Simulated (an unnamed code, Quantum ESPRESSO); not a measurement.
# Ir(111), 5 layers: vacuum level and surface dipole, part 2 of 6

Wanted: work functions and the surface dipole of Ir(111), 5 layers at several levels, with their cost.

Quantum ESPRESSO 7.5; plane-wave DFT, PBE, GBRV ultrasoft pseudopotentials; cross-check by the unnamed code with PAW datasets.

So far. Step 2 (Relaxation with pw.x): The relaxation lowers the energy by 1 meV an atom. On the free atoms the largest force ends at 0.025 eV/Å.

### Step 3. SCF with pw.x

The work function is the vacuum level less the Fermi level, so the run needs a vacuum wide enough for a flat potential.

Contents of scf.in:

```
&control
  prefix = 'scf'
  outdir = './out'
  pseudo_dir = './pseudo'
  calculation = 'scf'
  tprnfor = .true.
/
&system
  ibrav = 0
  nat = 5
  ntyp = 1
  ecutwfc = 40
  ecutrho = 200
  occupations = 'smearing'
  smearing = 'mv'
  degauss = 0.02
/
&electrons
  conv_thr = 1e-07
  mixing_beta = 0.4
  electron_maxstep = 120
  mixing_mode = 'local-TF'
/
ATOMIC_SPECIES
  Ir  192.2170  ir_pbe_v1.2.uspp.F.UPF
CELL_PARAMETERS angstrom
  2.71529003975634 0.00000000000000 0.00000000000000
  1.35764501987817 2.35151015307185 0.00000000000000
  0.00000000000000 0.00000000000000 24.86810013475265
ATOMIC_POSITIONS crystal
  Ir  0.666666666700 0.666666666700 0.321771325600
  Ir  0.000000000000 0.000000000000 0.410165180800
  Ir  0.333333333300 0.333333333300 0.500000000000
  Ir  0.666666666700 0.666666666700 0.589834819200
  Ir  0.000000000000 0.000000000000 0.678228674400
K_POINTS automatic
  12 12 1 0 0 0
```

On the command line:

```sh
OMP_NUM_THREADS=1 mpirun -n 4 pw.x -nk 4 -in scf.in > scf.out
```

Log:

```text
[banner, memory and clock lines left out]
Program PWSCF v.7.5 starts
[citation notice left out]

[...]
Message from routine setup:
[...]
bravais-lattice index     =            0
     lattice parameter (alat)  =       5.1312  a.u.
     unit-cell volume          =    1071.5250 (a.u.)^3
     number of atoms/cell      =            5
     number of atomic types    =            1
     number of electrons       =        75.00
     number of Kohn-Sham states=           46
     kinetic-energy cutoff     =      40.0000  Ry
     charge density cutoff     =     200.0000  Ry
     scf convergence threshold =      1.0E-07
     mixing beta               =       0.4000
     number of iterations used =            8  local-TF  mixing
     Exchange-correlation= SLA  PW   PBE  PBE
                           (   1   4   3   4   0   0   0)

[...]
PseudoPot. # 1 for Ir read from file:
     ./pseudo/ir_pbe_v1.2.uspp.F.UPF
     Pseudo is Ultrasoft + core correction, Zval = 15.0
     Generated by new atomic code, or converted to UPF format
     Using radial grid of  983 points,  7 beta functions with:
                l(1) =   0
                l(2) =   0
                l(3) =   1
                l(4) =   1
                l(5) =   1
                l(6) =   2
                l(7) =   2
     Q(r) pseudized with  8 coefficients,  rinner =    1.400   1.400   1.400
                                                       1.400   1.400

     atomic species   valence    mass     pseudopotential
     Ir               15.00   192.21700     Ir( 1.00)

     12 Sym. Ops., with inversion, found ( 6 have fractional translation)

[...]
number of k points=    19  Marzari-Vanderbilt smearing, width (Ry)=  0.0200
[...]
Dense  grid:    51265 G-vectors     FFT dimensions: (  24,  24, 216)

     Smooth grid:    36735 G-vectors     FFT dimensions: (  24,  24, 192)

     Initial potential from superposition of free atoms

     starting charge      72.4998, renormalised to      75.0000

     negative rho (up, down):  1.903E+00 0.000E+00
     Starting wfcs are   60 randomized atomic wfcs

     Self-consistent Calculation

     iteration #  1     ecut=    40.00 Ry     beta= 0.40
     Davidson diagonalization with overlap
     ethr =  1.00E-02,  avg # of iterations =  6.4

     negative rho (up, down):  1.708E+00 0.000E+00

     total energy              =    -909.02745575 Ry
     estimated scf accuracy    <      10.31426023 Ry

     iteration #  2     ecut=    40.00 Ry     beta= 0.40
[...]
negative rho (up, down):  1.580E+00 0.000E+00

[...]
total energy              =    -908.69553183 Ry
     estimated scf accuracy    <       1.85609810 Ry

     iteration #  3     ecut=    40.00 Ry     beta= 0.40
[...]
negative rho (up, down):  1.543E+00 0.000E+00

[...]
total energy              =    -908.71642955 Ry
     estimated scf accuracy    <       0.24794665 Ry

     iteration #  4     ecut=    40.00 Ry     beta= 0.40
[...]
negative rho (up, down):  1.573E+00 0.000E+00

[...]
total energy              =    -908.76397219 Ry
     estimated scf accuracy    <       0.00649146 Ry

     iteration #  5     ecut=    40.00 Ry     beta= 0.40
[...]
negative rho (up, down):  1.609E+00 0.000E+00

[...]
total energy              =    -908.76387290 Ry
     estimated scf accuracy    <       0.00244664 Ry

     iteration #  6     ecut=    40.00 Ry     beta= 0.40
[...]
negative rho (up, down):  1.616E+00 0.000E+00

[...]
total energy              =    -908.76398615 Ry
     estimated scf accuracy    <       0.00075022 Ry

[...]
iteration # 11     ecut=    40.00 Ry     beta= 0.40
[...]
negative rho (up, down):  1.612E+00 0.000E+00

[...]
total energy              =    -908.76384850 Ry
     estimated scf accuracy    <       0.00004701 Ry

     iteration # 12     ecut=    40.00 Ry     beta= 0.40
[...]
negative rho (up, down):  1.612E+00 0.000E+00

[...]
total energy              =    -908.76384882 Ry
     estimated scf accuracy    <       0.00000655 Ry

     iteration # 13     ecut=    40.00 Ry     beta= 0.40
[...]
negative rho (up, down):  1.612E+00 0.000E+00

[...]
total energy              =    -908.76384943 Ry
     estimated scf accuracy    <       0.00000013 Ry

     iteration # 14     ecut=    40.00 Ry     beta= 0.40
[...]
negative rho (up, down):  1.612E+00 0.000E+00

[...]
End of self-consistent calculation

          k = 0.0000 0.0000 0.0000 (  4559 PWs)   bands (ev):

   -41.9732 -41.7640 -41.4651 -41.3846 -41.3846 -41.3722 -41.3722 -41.2647
   -41.2647 -41.0214 -41.0096 -40.8892 -40.8892 -40.8892 -40.8892  -2.5241
    -1.5200  -0.3031   0.2582   0.3238   3.9065   4.0331   4.2199   4.2199
     4.4233   4.4233   4.4610   4.4610   4.4686   4.9984   4.9984   5.0627
     5.0627   5.4009   6.8548   6.8548   6.9621   6.9621   7.5238   7.5238
     7.5655   8.1682   8.3482   8.3482   8.8266   8.8266

          k = 0.0000 0.0962 0.0000 (  4543 PWs)   bands (ev):

   -41.9598 -41.7594 -41.4854 -41.4254 -41.3959 -41.3947 -41.3823 -41.3051
   -41.2733 -41.0170 -41.0081 -40.9288 -40.9283 -40.8988 -40.8988  -2.2544
    -1.2578  -0.0374   0.5182   0.5939   3.6560   3.7936   4.0306   4.3215
     4.3328   4.4270   4.5015   4.5756   4.6806   4.8875   4.9819   5.1703
     5.1755   5.2743   6.5136   6.5945   6.8809   6.9480   7.0377   7.2756
     7.5445   8.0358   8.3603   8.8482   9.2551  10.0878

[...]
the Fermi energy is     7.9885 ev

!    total energy              =    -908.76384957 Ry
     estimated scf accuracy    <       0.00000002 Ry
     smearing contrib. (-TS)   =       0.00177134 Ry
     internal energy E=F+TS    =    -908.76562091 Ry

     The total energy is F=E-TS. E is the sum of the following terms:
     one-electron contribution =   -7628.73947261 Ry
     hartree contribution      =    3839.51135199 Ry
     xc contribution           =    -251.85424222 Ry
     ewald contribution        =    3132.31674193 Ry

     convergence has been achieved in  14 iterations

     negative rho (up, down):  1.612E+00 0.000E+00

     Forces acting on atoms (cartesian axes, Ry/au):

     atom    1 type  1   force =     0.00000000    0.00000000   -0.00101686
     atom    2 type  1   force =     0.00000000    0.00000000   -0.00007168
     atom    3 type  1   force =    -0.00000000    0.00000000    0.00000000
     atom    4 type  1   force =     0.00000000    0.00000000    0.00007168
     atom    5 type  1   force =     0.00000000    0.00000000    0.00101686

     Total force =     0.001442     Total SCF correction =     0.000961
     SCF correction compared to forces is large: reduce conv_thr to get better values

[...]
```

Read from the output:

- Fermi energy: 7.989 eV

The run needed 14 iterations to bring the estimated error under 1e-07 Ry; the largest force on any atom, held or free, is 0.03 eV/Å.

### Step 4. Electrostatic potential

The vacuum level is read from the electrostatic potential (plot_num = 11), averaged over planes.

Contents of pot.in:

```
&inputpp
  prefix = 'scf'
  outdir = './out'
  filplot = 'pot.dat'
  plot_num = 11
/
```

On the command line:

```sh
OMP_NUM_THREADS=1 mpirun -n 4 pp.x -in pot.in > pot.out
```

Log:

```text
[banner, memory and clock lines left out]
Program POST-PROC v.7.5 starts

          URL

     ./out/scf.save/

     IMPORTANT: XC functional enforced from input :
     Exchange-correlation= PBE
                           (   1   4   3   4   0   0   0)
     Any further DFT definition will be discarded
     Please, verify this is what you really want

     negative rho (up, down):  1.612E+00 0.000E+00

     Calling punch_plot, plot_num =  11
     Writing data to file  pot.dat
     Message from routine chdens:
     namelist plot not found or invalid, exiting
```

Numbers from this step:

* work function of the upper face: 5.516 eV
* slope of the potential above: 2.26e-4 eV/Å
* upper vacuum line continued to the top atoms, over the Fermi level: 5.515 eV
* work function of the lower face: 5.516 eV
* slope of the potential below: -1.53e-4 eV/Å
* lower vacuum line continued to the bottom atoms, over the Fermi level: 5.515 eV

Electrostatic potential energy of an electron; zero at the Fermi level. Table of potential energy, planar mean by z:

z (Å), potential energy, planar mean (eV) and a bar from the least value:
```
      0.0        5.5 ##############################
      0.5        5.5 ##############################
      1.0        5.5 ##############################
      1.5        5.5 ##############################
      2.0        5.5 ##############################
      2.5        5.5 ##############################
      3.0        5.5 ##############################
      3.5        5.5 ##############################
      4.0        5.5 ##############################
      4.5        5.5 ##############################
      5.0        5.5 ##############################
      5.5        5.4 ##############################
      6.0        5.2 ##############################
      6.5        4.1 #############################
      7.0        0.3 #########################
      7.5      -15.2 ###########
      8.0      -26.6 
      8.5      -15.8 ##########
      9.0       -2.1 #######################
      9.5       -8.4 #################
     10.0      -25.4 #
     10.5      -23.0 ###
     11.0       -5.3 ####################
     11.5       -2.7 ######################
     12.0      -18.5 ########
     12.5      -26.7 
     13.0      -13.3 ############
     13.5       -1.8 #######################
     14.0       -9.5 ################
     14.5      -25.9 #
     15.0      -22.1 ####
     15.5       -4.6 #####################
     16.0       -3.5 ######################
     16.5      -20.6 ######
     17.0      -25.8 #
     17.5       -9.7 ################
     18.0        1.8 ###########################
     18.5        4.6 #############################
     19.0        5.3 ##############################
     19.5        5.5 ##############################
     20.0        5.5 ##############################
     20.5        5.5 ##############################
     21.0        5.5 ##############################
     21.5        5.5 ##############################
     22.0        5.5 ##############################
     22.5        5.5 ##############################
     23.0        5.5 ##############################
     23.5        5.5 ##############################
     24.0        5.5 ##############################
     24.5        5.5 ##############################
```

Electrostatic potential energy in the ca plane at fractional y = 0.000, with atoms of Ir within 0.2 Å of it. With pseudopotentials it is smooth inside the atoms' cores, unlike the true potential.

Ten even steps from '0' (-85 eV) to '9' (6 eV), each cell a mean:
```
99999999986100489999999999996100389999999999
99999888997423789888999888998523689999999999
99999877899878898877899877899877899999999999
99998756899989998756898756899999999999999999
99998767899888998767898766899888999999999999
99999888998645899888899888898645799999999999
99999999986201589999999999997200489999999999
99999999985000389999999999996100279999999999
```
Columns run along c (16.0 Å, from fractional 0.24 to 0.88 of the cell; values clipped at the 3rd and 97th percentile), rows up along a (2.7 Å). Atoms in or near the plane, at fractional coordinates: Ir at (0.41, 0.00), Ir at (0.68, 0.00).

The vacuum is flat to 0.2 meV/Å, so its level is well defined. Inside the slab the curve depends on the local part of the pseudopotentials; only the vacuum level has a meaning of its own.

### Step 5. Planar and running averages

A running mean over one period damps the atomic wiggles and leaves the mean of this pseudopotential's potential.

Contents of avg.in:

```
1
pot.dat
1.0
449
3
4.1895701251
```

On the command line:

```sh
OMP_NUM_THREADS=1 average.x < avg.in > avg.out
```

Log:

```text
[banner, memory and clock lines left out]
Program AVERAGE v.7.5 starts

          URL

     Reading header from file  pot.dat
     Reading data from file  pot.dat
     Output written to file avg.dat

[...]
```

This step gave:

```
average.x's running mean inside the slab, on the run's own zero                  : -5.996 eV
mean potential by an exact Fourier window inside the slab, on the run's own zero : -6.000 eV
```

The potential energy (planar mean) oscillates, so the rows of the table below give means over windows of 2.22 Å about each position, cut where the curve ends. Its maxima inside the range that stand out by 2 % of the span (Å: eV): 9.1: -1.79, 11.3: -1.69, 13.6: -1.69, 15.8: -1.79. Its minima: 8.0: -26.7, 10.2: -27.2, 12.5: -27.0, 14.7: -27.2, 16.8: -26.7.

Electrostatic potential energy of an electron; zero at the Fermi level; window 2.2170 Å. The potential energy by z; means over each step:

```
z (Å)  planar mean (eV)  running mean (eV)
 1.11              5.52               5.52
 3.33              5.52               5.51
 5.55              5.17               4.35
 7.77             -12.9              -10.9
 9.99             -14.1              -14.1
12.21             -14.0              -14.0
14.43             -14.1              -14.1
16.65             -13.6              -12.9
18.87              4.34               2.39
21.09              5.51               5.51
23.31              5.52               5.52
```

Where the running mean is not flat inside, average.x's window, rounded to the grid, doesn't match the spacings there.

### Step 6. Valence density

plot_num = 0 writes the valence density.

Contents of rho.in:

```
&inputpp
  prefix = 'scf'
  outdir = './out'
  filplot = 'rho.dat'
  plot_num = 0
/
```

On the command line:

```sh
OMP_NUM_THREADS=1 mpirun -n 4 pp.x -in rho.in > rho.out
```

Log:

```text
[banner, memory and clock lines left out]
Program POST-PROC v.7.5 starts

          URL

     ./out/scf.save/

     IMPORTANT: XC functional enforced from input :
     Exchange-correlation= PBE
                           (   1   4   3   4   0   0   0)
     Any further DFT definition will be discarded
     Please, verify this is what you really want

     negative rho (up, down):  1.612E+00 0.000E+00

     Calling punch_plot, plot_num =   0
     Writing data to file  rho.dat
     Message from routine chdens:
     namelist plot not found or invalid, exiting
```

Read from the output:

```
electrons by integration : 75.00 e
```

The valence density, planar mean oscillates, so the rows of the table below give means over windows of 1 Å about each position, cut where the curve ends. Its maxima inside the range that stand out by 2 % of the span (Å: e/Å³): 7.7: 1.73, 8.3: 1.73, 9.9: 1.72, 10.5: 1.74, 12.2: 1.74, 12.7: 1.74, 14.4: 1.74, 15.0: 1.72, 16.6: 1.73, 17.2: 1.73. Its minima: 7.9: 1.55, 9.1: 0.389, 10.2: 1.55, 11.3: 0.370, 12.4: 1.53, 13.6: 0.370, 14.6: 1.55, 15.8: 0.389, 16.9: 1.55.

Mean over planes. The valence density, planar mean by z; means over each step:

```
z (Å)  valence density, planar mean (e/Å³)
    4                               8.1e-5
    5                              0.00126
    6                               0.0198
    7                                0.366
    8                                 1.58
    9                                0.583
   10                                 1.47
   11                                0.752
   12                                 1.21
   13                                 1.05
   14                                0.924
   15                                 1.32
   16                                0.692
   17                                 1.52
   18                                0.239
   19                               0.0137
   20                               8.8e-4
   21                               5.6e-5
```

Valence density in the ca plane at fractional y = 0.000, with atoms of Ir within 0.2 Å of it. It is the smooth field of the valence electrons, not physical close to the nuclei.

Ten steps, logarithmic in the rise over the least value, from '0' (-6.75 × 1e0 e/Å³) to '9' (5.46 × 1e0 e/Å³), each cell a mean:
```
88888888889999988888888888889999988888888888
88888888889999988888888888888999988888888888
88888899888898888899888899888899888888888888
88888999888888888999888999888888888888888888
88888999888888888999888899888888888888888888
88888888888999888888888888888999988888888888
88888888889999988888888888889999988888888888
88888888889909988888888888889968988888888888
```
Columns run along c (16.0 Å, from fractional 0.24 to 0.88 of the cell), rows up along a (2.7 Å). Atoms in or near the plane, at fractional coordinates: Ir at (0.41, 0.00), Ir at (0.68, 0.00).

The density integrates to 75.000 electrons, as the 75 of the input ask.

(Part 2 of 6 ends here.)

[Logs are printed without paths, hosts, clocks, repeated set-up lines and the standing remarks that a program may print on its own settings, such as how far it seeks lower states.]

[Hosts, paths, dates, database ids (printed as entryN), source tags and the programs' standing remarks are cut or masked in the printed files.]

[Maps of the electrostatic potential energy from the unnamed code leave out the sawtooth potential of an applied field or a dipole correction, so their vacuum need not be flat; planar profiles and work functions include it.]
